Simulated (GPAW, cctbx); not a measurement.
## PbTe with Se on a Te site: what bonding does to one electron reflection, worked out

PbTe with Se on a Te site, Fm-3m (no. 225), a = 13.0292 Å, b = 13.0292 Å, c = 13.0292 Å, α = 90.00°, β = 90.00°, γ = 90.00°.

| atom | mult. | x | y | z |
| --- | --- | --- | --- | --- |
| Pb1 | 24 | 0.2545 | 0 | 0 |
| Pb2 | 8 | 1/4 | 1/4 | 3/4 |
| Te1 | 24 | 1/4 | 3/4 | 0 |
| Te2 | 4 | 0 | 0 | 0 |
| Se1 | 4 | 1/2 | 0 | 0 |

The cell is our own: PbTe with Se on a Te site, neutral, in a cell of 16 atoms, repeated periodically, so this is a dense ordered array of defects; cell and atoms are relaxed.

A DFT run (GPAW, PBE, 450 eV, 3×3×3 k-points, Fermi–Dirac width 0.1 eV) gives the static X-ray structure factor of 222 as 982.533 e for the conventional cell; superposed free atoms give 987.603 e. **Problem.** Find the Fourier component V of the crystal potential and the two-beam extinction distance at 300 kV in both cases.

### 1. Geometry

The cell volume is Ω = 2211.81 Å³ and d(222) = 3.7612 Å, so g = 1/d = 0.2659 Å⁻¹.

### 2. The nuclei

Electrons feel nuclei as well as electrons, so the nuclear charges are summed with the same phases.

Phase sums Σ exp(2πi h·x), turned so that the total is real and positive: Pb +31.961, Te -28.000, Se -4.000. Then F_Z = 82 × (+31.961) + 52 × (-28.000) + 34 × (-4.000) = 1028.79 e. The electron term has the same sign for this reflection.

### 3. Mott–Bethe

Poisson's equation, term by term, gives V = (e/4πε₀)(F_Z − F)/(πΩg²), with e/4πε₀ = 14.3996 V Å.

The prefactor is 14.3996 × 3.7612²/(π × 2211.81) = 0.02932 V per electron. Free atoms: (1028.79 − 987.603) × 0.02932 = 1.207 V. Crystal: (1028.79 − 982.533) × 0.02932 = 1.356 V. F changes by -0.51 % and V by +12.3 %: the same 5.07 e is measured against F_Z − F = 41.2 e in place of F = 987.6 e.

### 4. Extinction distance

In the two-beam case ξ = 1/(λU) with U = 2γm₀eV/h², that is ξ = 150.41 V Å²/(γλV).

At 300 kV, λ = 0.01969 Å and γ = 1.5871. Free atoms: ξ = 3987 Å. Crystal: ξ = 3550 Å. The thickness fringes go as sin²(πt/ξ), so the two patterns slip by a quarter of a period when t|1/ξ₁ − 1/ξ₀| = 1/4, at t ≈ 810 nm, thicker than usual samples. Thermal motion, absorption and many-beam coupling, left out here, change a real pattern.

### 5. Answer

V(222) is 1.36 V against 1.21 V, and ξ is 3550 against 3987 Å. Limits: static atoms, two beams.

What the underlying runs cost (Te7Pb8Se), on shared hosts:

| program | run | level | atoms | k-mesh | cutoff | hardware | wall time |
| --- | --- | --- | --- | --- | --- | --- | --- |
| GPAW | relaxation | PBE | 16 | 2×2×2 | 570 eV | 4 MPI ranks of Arm Neoverse V1 | 7 min |
| GPAW | SCF and density | PBE | 16 | 3×3×3 | 450 eV | 4 MPI ranks of Arm Neoverse V1 | 67 s |
| cctbx | structure factors | – | – | – | – | 1 thread of Arm Neoverse V1 | 0.4 s |

Each time is that of one step. Some steps read the files of earlier runs, which need not all be listed here.
